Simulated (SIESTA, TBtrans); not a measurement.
# Transport through 3 layers of LiF(001) between ordered CoFe, Fe at both faces (100) leads (relaxed at zero bias, lead layers held), part 4 of 4

Aim: how much does the transmission of 3 layers of LiF(001) between ordered CoFe, Fe at both faces (100) leads (relaxed at zero bias, lead layers held) hang on the level of theory, and what does each level cost? The current runs along the third cell vector; the first and last atoms are layers of the leads.

SIESTA 5.4.2 and TBtrans 5.4.2; PBE, numerical atomic orbitals (DZP), PseudoDojo norm-conserving files converted to PSML; other levels are named step by step (the session's first sound run).

So far, conductance (G₀): step 5 (transmission at zero bias, case PBE, DZP, periodic) 5.0e-4.

## (7) Transmission at zero bias, case basis SZP

This step: PBE, numerical atomic orbitals (SZP), PseudoDojo norm-conserving files converted to PSML; Hamiltonian of the periodic cell between leads' self-energies (TBtrans 5.4.2).

Input file TBT.fdf:

```
TS.Voltage 0 eV
TBT.HS DEV.TSHS
%block TBT.k
  18 0 0 0.0
  0 18 0 0.0
  0 0 1 0.0
%endblock TBT.k
%block TBT.Contour.line
  from -1.02 eV to 1.02 eV
  delta 0.04 eV
  method mid-rule
%endblock TBT.Contour.line
TBT.T.Bulk true
TBT.DOS.Gf true
TBT.T.Eig 0
TBT.Elecs.Eta 0.0001 eV
%include DEV.fdf
```

On the command line:

```console
$ OMP_NUM_THREADS=1 mpirun -n 4 tbtrans TBT.fdf > szp.tbt0.out
```

The log of the run:

```text
[set-up: chosen lines alone; mixer, timer, moment and ruler lines and repeats of a warning are left out throughout]
                           *  WELCOME TO TBtrans  *
reinit: Reading from file TBT.fdf
reinit: System Label: DEV
tbt: Number of transport k-points = 164
tbt: Electronic temperature (reference)             =  300.0000 K
tbt: No applied bias
tbt:           >> Electrodes <<
tbt: >> Left
tbt:   Chemical shift                               =    0.000000 eV
tbt:   Electronic temperature                       =  300.000000 K
[...]
Left principal cell is perfect!
 Right principal cell is perfect!
Region (11): [A]-device
  [ 7 -- 17 ]
  [ 1 -- 6 ]
  [ 18 -- 23 ]
  [ 14 -- 17 ]
Region (3): [TRI] device region
tbt: [memory] sum of electrode and sparse: 6.499 MB
tbt: Estimated file size of DEV.TBT_UP.nc: 8.497 MB
[...]
Currents (ensure entire Fermi function window):
Left -> Right, V [V] / I [A]:  0.00000     V /  0.00000     A
Left -> Right, V [V] / P [W]:  0.00000     V /  0.00000     W
[...]
tbt: Estimated file size of DEV.TBT_DN.nc: 8.497 MB
[...]
Currents (ensure entire Fermi function window):
Left -> Right, V [V] / I [A]:  0.00000     V /  0.00000     A
Left -> Right, V [V] / P [W]:  0.00000     V /  0.00000     W
```

The job ended after 2.8 min (4 MPI ranks of Arm Neoverse V2, shared host; peak memory 0.27 GiB).

This step gave:

- transmission of spin up: 2.12e-4
- transmission of spin down: 0.008402
- open channels, spin up: 1.219
- open channels, spin down: 0.6681
- conductance: 9.74e-4 G₀
- conductance per area: 9.24e11 S/m²

Each spin. Table of transmission by energy, zero at the Fermi level:

| energy (eV) | up | down |
| --- | --- | --- |
| -1.000 | 1.5e-4 | 1.2e-4 |
| -0.960 | 2.2e-4 | 0.00341 |
| -0.920 | 2.1e-4 | 1.9e-4 |
| -0.880 | 2.0e-4 | 1.4e-4 |
| -0.800 | 1.6e-4 | 2.5e-4 |
| -0.760 | 3.2e-4 | 1.3e-6 |
| -0.720 | 1.9e-4 | 2.9e-8 |
| -0.640 | 1.8e-4 | 1.6e-5 |
| -0.600 | 1.8e-4 | 5.0e-6 |
| -0.520 | 1.7e-4 | 1.3e-5 |
| -0.440 | 1.9e-4 | 5.6e-6 |
| -0.360 | 1.7e-4 | 3.9e-6 |
| -0.320 | 2.1e-4 | 2.8e-6 |
| -0.240 | 2.3e-4 | 3.2e-6 |
| -0.200 | 2.7e-4 | 3.4e-4 |
| -0.160 | 1.9e-4 | 1.8e-5 |
| -0.120 | 1.9e-4 | 1.7e-5 |
| -0.040 | 2.1e-4 | 3.3e-5 |
| 0.000 | 2.1e-4 | 0.00840 |
| 0.040 | 2.1e-4 | 3.1e-5 |
| 0.120 | 2.2e-4 | 2.4e-4 |
| 0.160 | 2.1e-4 | 3.0e-4 |
| 0.240 | 2.3e-4 | 2.9e-4 |
| 0.320 | 2.3e-4 | 4.4e-4 |
| 0.360 | 2.2e-4 | 4.1e-4 |
| 0.440 | 2.3e-4 | 4.0e-4 |
| 0.520 | 2.6e-4 | 3.7e-4 |
| 0.600 | 2.4e-4 | 6.8e-4 |
| 0.640 | 2.4e-4 | 4.3e-4 |
| 0.720 | 2.4e-4 | 5.7e-4 |
| 0.800 | 2.6e-4 | 0.00125 |
| 0.880 | 2.6e-4 | 0.00427 |
| 0.920 | 2.5e-4 | 0.00490 |
| 1.000 | 2.7e-4 | 0.00586 |

The conductance is 9.7e-4 G0, 1.9 times that of the case PBE, DZP, periodic. That is a thermal mean; T at the Fermi level itself gives 0.00431 G0, and T(E) is not smooth near it. One point of the energy grid, at -0.00 eV, carries about 89 % of the thermally weighted sum, so the grid doesn't resolve T(E) there and the value is uncertain. Per area that is a resistance of 1.08 Ω µm².

## (8) The ladder of levels

This step: transmission of one junction over levels of basis, functional and code, with cost (SIESTA post-processed).

The levels are set side by side. They share one geometry, unless a row names other leads, so they differ by the settings that each row names.

Times from shared hosts. Ladder, by row:

| level | program | T at E_F, sum over listed spins | conductance (G0) | r.m.s. of T(E) from the first row | core-minutes, all zero-bias steps |
| --- | --- | --- | --- | --- | --- |
| PBE, DZP, periodic | TBtrans | 3.13e-4 | 5.04e-4 | 0 | 69.51 |
| basis SZP | TBtrans | 0.008613 | 9.74e-4 | 0.001811 | 25.56 |

1e-10 stands for smaller values and for energies where a level's lead has no channel. Transmission against energy, zero at the Fermi level:

| energy (eV) | PBE, DZP, periodic | basis SZP |
| --- | --- | --- |
| -1.000 | 2.0e-4 | 2.6e-4 |
| -0.920 | 2.3e-4 | 4.0e-4 |
| -0.800 | 3.4e-4 | 4.1e-4 |
| -0.720 | 4.8e-4 | 1.9e-4 |
| -0.640 | 0.00229 | 2.0e-4 |
| -0.600 | 5.6e-4 | 1.9e-4 |
| -0.520 | 0.00100 | 1.8e-4 |
| -0.440 | 2.2e-4 | 1.9e-4 |
| -0.320 | 1.2e-4 | 2.1e-4 |
| -0.240 | 1.4e-4 | 2.3e-4 |
| -0.160 | 6.6e-4 | 2.1e-4 |
| -0.040 | 0.00264 | 2.5e-4 |
| 0.000 | 3.1e-4 | 0.00861 |
| 0.040 | 3.1e-4 | 2.4e-4 |
| 0.080 | 0.00677 | 4.2e-4 |
| 0.160 | 5.7e-4 | 5.1e-4 |
| 0.240 | 5.4e-4 | 5.2e-4 |
| 0.320 | 4.3e-4 | 6.7e-4 |
| 0.440 | 5.0e-4 | 6.3e-4 |
| 0.520 | 5.6e-4 | 6.3e-4 |
| 0.600 | 0.00250 | 9.1e-4 |
| 0.720 | 8.1e-4 | 8.1e-4 |
| 0.800 | 0.00301 | 0.00151 |
| 0.920 | 0.00602 | 0.00516 |
| 1.000 | 0.00344 | 0.00612 |

## (9) What came out

```yaml
conductance_pbe_dzp_periodic: 5.0e-4 G₀
conductance_basis_szp: 9.7e-4 G₀
largest_force_component_left_on_a_free_atom_in_the_relaxation_shown_at_its_settings: 0.0907 eV/Å
```

In words: The conductance is 5.0e-4 G0 by PBE, DZP, periodic and spans 5.0e-4 (PBE, DZP, periodic) to 9.7e-4 G0 (basis SZP) over the 2 levels of the ladder counted here; side tests aren't counted. So the choice matters moderately. In the case PBE, DZP, periodic the junction passes 0.052 % of what the lead's channels allow, which is tunnelling. A band edge or a sharp feature lies within a few thermal energies of the Fermi level, so the conductance differs from T(E_F), and it and the thermopower move with small shifts of the levels. Its spin polarisation (up − down)/(up + down) at the Fermi level is 6.6 %, and it runs from -89 to 95 % within 0.08 eV. Among rungs that give a conductance the cost spans 26 to 70 core-minutes on shared hosts, where costs within about 30 % count as alike and the number of cycles enters too; no other level comes within 10 % of the conductance by PBE, DZP, periodic. In the case basis SZP T(E), summed over spins, doesn't run one way near the Fermi level; it lies from 2.4e-4 to 0.0086 within 0.08 eV. The transverse mesh and the energy step were not refined, so the conductance is not shown to be converged. The barrier is strained to the lead's lattice, with one termination and registry; semilocal functionals give it too small a gap. Of the session's 8 records, 1 is not shown: repeated electrode runs and relaxations, cycles of the same form as earlier ones, some side tests of settings, or summaries that rest on unsound runs.

[Logs are printed without paths, hosts, clocks, repeated set-up lines and the standing remarks that a program may print on its own settings, such as how far it seeks lower states.]

[Hosts, paths, dates, database ids (printed as entryN), source tags and the programs' standing remarks are cut or masked in the printed files.]

[The hand estimate by Mott's formula is printed only where it lies within 25 % of the full integral.]
